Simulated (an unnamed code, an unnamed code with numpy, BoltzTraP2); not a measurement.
# BaCaSe2 (invented, alpha-NaFeO2 type): deformation potentials from strained cells

What does a small strain do to the gap and valleys of BaCaSe2 (invented, alpha-NaFeO2 type)? The cell was relaxed beforehand at this level; its volume lies 4.6 % under that of the starting entry.

Program: the unnamed code. Level of theory: DFT PBEsol, scalar-relativistic, plane waves, PAW. Results are calculated unless marked as measured.

Most raw output is cut from this account.

## (1) The structure

It takes space group R-3m (No. 166, trigonal). Conventional cell: a = 4.386 Å, b = 4.386 Å, c = 21.577 Å, α = 90.00°, β = 90.00°, γ = 120.00°. Ca has 6 Se at 3.00 Å nearest. Nearest to Ba lie 6 Se at 3.22 Å. Nearest to Se lie 3 Ca at 3.00 Å and 3 Ba at 3.22 Å. Farther neighbours and most contacts between anions are not listed.

## (2) Tighter thresholds

The runs that follow take small differences, which need a base closer to rest than an ordinary relaxation gives.

File input.yaml:

```yaml
crystal:
  lattice:
    - [2.1927994535, 1.2660131902, 7.1923026394]
    - [-2.1927994535, 1.2660131902, 7.1923026394]
    - [0.0, -2.5320268741, 7.1923025525]
  atoms:
    - { symbol: Ca, position: [1.0, 0.0, 0.0] }
    - { symbol: Ba, position: [0.5, 0.5, 0.5] }
    - { symbol: Se, position: [0.2587290376, 0.2587290376, 0.2587290376] }
    - { symbol: Se, position: [0.7412709624, 0.7412709624, 0.7412709624] }
kpoints:
  mp_grid: { grid: [9, 9, 9] }
hamiltonian:
  xc: pbesol
scf:
  occupations: { method: fixed }
output:
  forces: true
  stress: true
  eigenvalues: true
relax:
  adjacent_minimum: "off"
  f_tol: 0.001
  max_steps: 60
  cell: { stress_tol: 0.01 }
```

Command:

```console
dft run input.yaml --threads 2 --pin off --max-ram 5120MiB --backend cpu --events-out ev --progress --plain --runs-dir out
```

It took 19 s on 2 threads of Intel Xeon Platinum 8259CL at 2.50GHz (Skylake/Cascade Lake), shared host; peak memory 0.64 GiB.

Little changed from the start: no atom moved by 0.005 Å and no cell edge by 0.1 %.

This step gave:

```
free energy                         : -18512.8609 eV
pressure                            : 0.001088 GPa
energy per atom                     : -4628.2152 eV
volume per atom                     : 29.95 Å³
VBM k                               : 0, 0, 0
CBM k                               : 0.1111, -0.4444, -0.4444
gap on the ground-state mesh        : 1.737 eV
direct gap on the ground-state mesh : 2.283 eV
```

## (3) Effective masses

The curvature is taken from levels at small steps around each extremum, in 13 directions and at two step lengths.

input.yaml, the sections that differ from step 2:

```yaml
scf:
  occupations: { method: gaussian, width: 0.01 }
  n_extra_bands: 10
output:
  eigenvalues: true
  eigenstates:
    kpoints:
      - [0.0, -0.5, -0.5]
      - [0.002791959, -0.502791959, -0.5]
      - [0.001611938, -0.498388062, -0.503223877]
      - [0.009157524, -0.490842476, -0.490842476]
      - [0.003114025, -0.500834401, -0.502279625]
      - [0.000834401, -0.503114025, -0.497720375]
      - [0.008449561, -0.495498866, -0.493524653]
      - [-0.004501134, -0.508449561, -0.506475347]
      [... 98 more points cut here ...]
checkpoint:
  read: start.run
  write: ck
  compress: false
  write_wavefunctions: false
  write_every: 100000
# crystal, kpoints, hamiltonian: as in step 2
# relax: removed
```

Elapsed: 19 s, on 2 threads; peak memory 0.61 GiB.

This step gave:

```yaml
gap: 1.701 eV
least_direct_gap_at_the_extrema: 2.260 eV
```

Principal masses from central differences at 0.008 and 0.03 1/Å; none where several bands meet, where no mass tensor could be fitted or where the gap at the point is too small for a parabola. Band extrema:

```tsv
band	point	k1	k2	k3	valleys in the zone	degeneracy	E - E_VBM (eV)	direct gap there (eV)	m1 (m_e)	m2 (m_e)	m3 (m_e)	DOS mass of one valley (m_e)	conductivity mass (m_e)	non-parabolicity (1/eV)
conduction	F	0	-0.5	-0.5	3	1	1.701	2.26	0.278	0.292	1.33	0.476	0.386	-
valence	Γ	0	0	0	1	1	0	2.936	0.225	0.634	0.634	0.449	0.395	-
```

The refined gap is 1.701 eV, 36 meV under the value on the ground-state mesh, which misses an extremum. Spin–orbit coupling is left out, and with these heavy atoms it can move the edges and change the masses.

## (4) Strained cell: uniform, +0.5 %

Uniform scaling of the cell gives the volume potentials and the stiffness against it.

The cell differs from the one that the last finished run ended in (a 7.625 → 7.663 Å, b 7.625 → 7.663 Å, c 7.625 → 7.663 Å).

File input.yaml:

```yaml
crystal:
  lattice:
    - [2.2037634508, 1.2723432561, 7.2282641526]
    - [-2.2037634508, 1.2723432561, 7.2282641526]
    - [0.0, -2.5446870085, 7.2282640653]
  atoms:
    - { symbol: Ca, position: [1.0, 0.0, 0.0] }
    - { symbol: Ba, position: [0.5, 0.5, 0.5] }
    - { symbol: Se, position: [0.2587290376, 0.2587290376, 0.2587290376] }
    - { symbol: Se, position: [0.7412709624, 0.7412709624, 0.7412709624] }
kpoints:
  mp_grid: { grid: [6, 6, 6] }
hamiltonian:
  xc: pbesol
scf:
  occupations: { method: gaussian, width: 0.01 }
  n_extra_bands: 7
output:
  forces: true
  stress: true
  eigenvalues: true
  eigenstates:
    kpoints: [[0.0, 0.5, 0.5], [0.5, 0.0, 0.5], [0.5, 0.5, 0.0], [0.0, 0.0, 0.0]]
  write_potential: true
  volumetric_format: npy
relax:
  adjacent_minimum: "off"
  f_tol: 0.002
  max_steps: 30
```

Wall time 15 s (2 threads); peak memory 0.52 GiB; 29 s of CPU time.

Hardly anything moved in the relaxation; the energy changed by under 0.2 meV an atom.

From the run's Fermi level; bands 1 to 26 are filled. Levels at the listed points:

```tsv
k1	k2	k3	band 24 (eV)	band 25 (eV)	band 26 (eV)	band 27 (eV)	band 28 (eV)	band 29 (eV)
0	0.5	0.5	-2.044	-1.552	-1.422	0.8687	3.832	3.939
0.5	0	0.5	-2.044	-1.552	-1.422	0.8687	3.832	3.939
0.5	0.5	0	-2.044	-1.552	-1.422	0.8687	3.832	3.939
0	0	0	-0.9541	-0.9541	-0.8687	2.009	2.54	2.669
```

The pressure is -0.65 GPa.

## (5) Strained cell: uniform, -0.5 %

The same strain reversed: the difference of the two runs gives the linear term.

The cell differs from the one that the last finished run ended in (a 7.663 → 7.587 Å, b 7.663 → 7.587 Å, c 7.663 → 7.587 Å).

input.yaml: that of step 4 with these lines changed.

```diff
@@ -2,5 +2,5 @@
   lattice:
-    - [2.2037634508, 1.2723432561, 7.2282641526]
-    - [-2.2037634508, 1.2723432561, 7.2282641526]
-    - [0.0, -2.5446870085, 7.2282640653]
+    - [2.1818354562, 1.2596831242, 7.1563411262]
+    - [-2.1818354562, 1.2596831242, 7.1563411262]
+    - [0.0, -2.5193667397, 7.1563410397]
   atoms:
```

Run time: 15 s. Hardware: 2 threads; peak memory 0.53 GiB; 28 s of CPU time.

No atom moved by 0.005 Å in the relaxation.

From the run's Fermi level; bands 1 to 26 are filled. Levels at the listed points:

```tsv
k1	k2	k3	band 24 (eV)	band 25 (eV)	band 26 (eV)	band 27 (eV)	band 28 (eV)	band 29 (eV)
0	0.5	0.5	-2.072	-1.535	-1.394	0.8312	3.932	4.061
0.5	0	0.5	-2.072	-1.535	-1.394	0.8312	3.932	4.061
0.5	0.5	0	-2.072	-1.535	-1.394	0.8312	3.932	4.061
0	0	0	-0.9247	-0.9247	-0.8311	2.162	2.568	2.691
```

The pressure is 0.71 GPa.

## (6) Strained cell: along x, +0.5 %

A stretch along x gives the potentials and stresses for that axis.

The cell differs from the one that the last finished run ended in (a 7.587 → 7.628 Å, b 7.587 → 7.628 Å, c 7.587 → 7.625 Å).

input.yaml: that of step 5 with these lines changed.

```diff
@@ -2,5 +2,5 @@
   lattice:
-    - [2.1818354562, 1.2596831242, 7.1563411262]
-    - [-2.1818354562, 1.2596831242, 7.1563411262]
-    - [0.0, -2.5193667397, 7.1563410397]
+    - [2.2037634508, 1.2660131902, 7.1923026394]
+    - [-2.2037634508, 1.2660131902, 7.1923026394]
+    - [0.0, -2.5320268741, 7.1923025525]
   atoms:
```

Run time: 21 s. Hardware: 2 threads; peak memory 0.6 GiB.

Hardly anything moved in the relaxation; the energy changed by under 0.2 meV an atom.

From the run's Fermi level; bands 1 to 26 are filled. Levels at the listed points:

```tsv
k1	k2	k3	band 24 (eV)	band 25 (eV)	band 26 (eV)	band 27 (eV)	band 28 (eV)	band 29 (eV)
0	0.5	0.5	-2.052	-1.548	-1.413	0.8546	3.863	3.974
0.5	0	0.5	-2.052	-1.548	-1.413	0.8546	3.863	3.974
0.5	0.5	0	-2.073	-1.569	-1.411	0.8539	3.858	3.974
0	0	0	-0.9589	-0.9443	-0.8539	2.06	2.554	2.647
```

## (7) Strained cell: along x, -0.5 %

The opposite sign, so that central differences cancel the even orders.

The cell differs from the one that the last finished run ended in (γ 33.6 → 33.3°; other edges change by under 0.2 %).

input.yaml: that of step 6 with these lines changed.

```diff
@@ -2,4 +2,4 @@
   lattice:
-    - [2.2037634508, 1.2660131902, 7.1923026394]
-    - [-2.2037634508, 1.2660131902, 7.1923026394]
+    - [2.1818354562, 1.2660131902, 7.1923026394]
+    - [-2.1818354562, 1.2660131902, 7.1923026394]
     - [0.0, -2.5320268741, 7.1923025525]
```

Run time: 21 s. Hardware: 2 threads; peak memory 0.6 GiB; 42 s of CPU time.

No atom moved by 0.005 Å in the relaxation.

From the run's Fermi level; bands 1 to 26 are filled. Levels at the listed points:

```tsv
k1	k2	k3	band 24 (eV)	band 25 (eV)	band 26 (eV)	band 27 (eV)	band 28 (eV)	band 29 (eV)
0	0.5	0.5	-2.062	-1.54	-1.404	0.8463	3.9	4.025
0.5	0	0.5	-2.062	-1.54	-1.404	0.8463	3.9	4.025
0.5	0.5	0	-2.042	-1.518	-1.407	0.8469	3.905	4.026
0	0	0	-0.9351	-0.9197	-0.8462	2.109	2.554	2.673
```

## (8) Strained cell: along z, +0.5 %

A stretch along z gives the potentials and stresses for that axis.

The cell differs from the one that the last finished run ended in (a 7.622 → 7.659 Å, b 7.622 → 7.659 Å, c 7.625 → 7.659 Å).

input.yaml: that of step 7 with these lines changed.

```diff
@@ -2,5 +2,5 @@
   lattice:
-    - [2.1818354562, 1.2660131902, 7.1923026394]
-    - [-2.1818354562, 1.2660131902, 7.1923026394]
-    - [0.0, -2.5320268741, 7.1923025525]
+    - [2.1927994535, 1.2660131902, 7.2282641526]
+    - [-2.1927994535, 1.2660131902, 7.2282641526]
+    - [0.0, -2.5320268741, 7.2282640653]
   atoms:
```

The job ended after 11 s (2 threads; peak memory 0.53 GiB; 22 s of CPU time).

From the run's Fermi level; bands 1 to 26 are filled. Levels at the listed points:

```tsv
k1	k2	k3	band 24 (eV)	band 25 (eV)	band 26 (eV)	band 27 (eV)	band 28 (eV)	band 29 (eV)
0	0.5	0.5	-2.04	-1.53	-1.415	0.8612	3.872	3.99
0.5	0	0.5	-2.04	-1.53	-1.415	0.8612	3.872	3.99
0.5	0.5	0	-2.04	-1.53	-1.415	0.8612	3.872	3.99
0	0	0	-0.93	-0.93	-0.8612	2.057	2.54	2.695
```

## (9) Strained cell: along z, -0.5 %

The cell differs from the one that the last finished run ended in (a 7.659 → 7.591 Å, b 7.659 → 7.591 Å, c 7.659 → 7.591 Å, α 33.3 → 33.6°, β 33.3 → 33.6°, γ 33.3 → 33.6°).

input.yaml: that of step 8 with these lines changed.

```diff
@@ -2,5 +2,5 @@
   lattice:
-    - [2.1927994535, 1.2660131902, 7.2282641526]
-    - [-2.1927994535, 1.2660131902, 7.2282641526]
-    - [0.0, -2.5320268741, 7.2282640653]
+    - [2.1927994535, 1.2660131902, 7.1563411262]
+    - [-2.1927994535, 1.2660131902, 7.1563411262]
+    - [0.0, -2.5320268741, 7.1563410397]
   atoms:
```

It took 12 s on 2 threads; peak memory 0.52 GiB.

From the run's Fermi level; bands 1 to 26 are filled. Levels at the listed points:

```tsv
k1	k2	k3	band 24 (eV)	band 25 (eV)	band 26 (eV)	band 27 (eV)	band 28 (eV)	band 29 (eV)
0	0.5	0.5	-2.075	-1.558	-1.402	0.8393	3.891	4.008
0.5	0	0.5	-2.075	-1.558	-1.402	0.8393	3.891	4.008
0.5	0.5	0	-2.075	-1.558	-1.402	0.8393	3.891	4.008
0	0	0	-0.9492	-0.9492	-0.8393	2.113	2.569	2.665
```

## (10) Deformation potentials

Levels of different cells share no zero. Differences between bands need none; single edges are taken against a deep semicore band.

This step: DFT PBEsol, scalar-relativistic, plane waves, PAW (unnamed code with numpy post-processing).

Numbers from this step:

| Quantity | Value |
| --- | --- |
| modulus for uniform scaling (Voigt) | 45.3 GPa |
| conduction volume potential | 1.783 eV, from the deepest semicore band |
| valence volume potential | -0.718 eV, from the deepest semicore band |
| longitudinal constants | 76.4, 76.4, 74.7 GPa, along x, y and z of the run's Cartesian frame, ions relaxed |
| effective acoustic potentials | 1.69, 2.28 eV, electrons and holes, as the scattering model takes them: the volume part, with a shear part where a uniaxial potential or b and d were obtained; below cubic symmetry the r.m.s. over the strain directions that were run, each counted once |
| bulk modulus | 45.2 GPa |
| volume deformation potential of the gap | 2.501 eV, dE_gap/dlnV |
| pressure coefficient of the gap | -53.5 meV/GPa |

Central differences at +-0.005; hydro per unit volume strain; mean over a degenerate set; potential at the nuclei: smooth potential under a Gaussian of 0.2 Å, mean over atoms; neither reference gives absolute potentials. Deformation, by row:

```tsv
strain	band	point	kx (Å⁻¹)	ky (Å⁻¹)	kz (Å⁻¹)	dE/d(strain), from the electrostatic potential at the nuclei (eV)	the same from the deepest semicore band (eV)	lowest branch less the mean (eV)	highest branch less the mean (eV)
hydro	conduction	F	0.716	0.414	-0.291	-	1.783	-	-
hydro	valence	Γ	0	0	0	-	-0.718	-	-
xx	conduction	F	0.716	0.414	-0.291	-	2.112	-	-
xx	conduction	F	0	-0.827	-0.291	-	1.981	-	-
xx	valence	Γ	0	0	0	-	0.517	-	-
zz	conduction	F	0.716	0.414	-0.291	-	1.206	-	-
zz	valence	Γ	0	0	0	-	-3.179	-	-
```

One per cent more volume, by uniform scaling, moves the gap of 1.70 eV by +25 meV.

## (11) Results

| Property | Result |
| --- | --- |
| modulus for uniform scaling (Voigt) | 45.3 GPa |
| conduction volume potential | 1.783 eV, from the deepest semicore band |
| valence volume potential | -0.718 eV, from the deepest semicore band |
| longitudinal constants | 76.4, 76.4, 74.7 GPa, along x, y and z of the run's Cartesian frame, ions relaxed |
| effective acoustic potentials | 1.69, 2.28 eV, electrons and holes, as the scattering model takes them: the volume part, with a shear part where a uniaxial potential or b and d were obtained; below cubic symmetry the r.m.s. over the strain directions that were run, each counted once |
| bulk modulus | 45.2 GPa |
| volume deformation potential of the gap | 2.501 eV, dE_gap/dlnV |
| pressure coefficient of the gap | -53.5 meV/GPa |

**Reading.** The gap changes by 2.50 eV per unit of uniform volume strain, and by -54 meV per GPa of hydrostatic pressure. Uniform shrinking of the cell narrows the gap. Differences between bands need no reference. Shifts of a single edge depend on the reference, and the one used here is not absolute. Spin–orbit coupling is left out, which can shift and split bands of the heavier elements. The structure was built on a prototype and is not known to exist; its stability against other structures was not tested.

[Launcher and loader lines and one remark on files are left out of these logs.]

[Logs are printed without paths, hosts, clocks, repeated set-up lines and the standing remarks that a program may print on its own settings, such as how far it seeks lower states.]

[Hosts, paths, dates, database ids (printed as entryN), source tags and the programs' standing remarks are cut or masked in the printed files.]
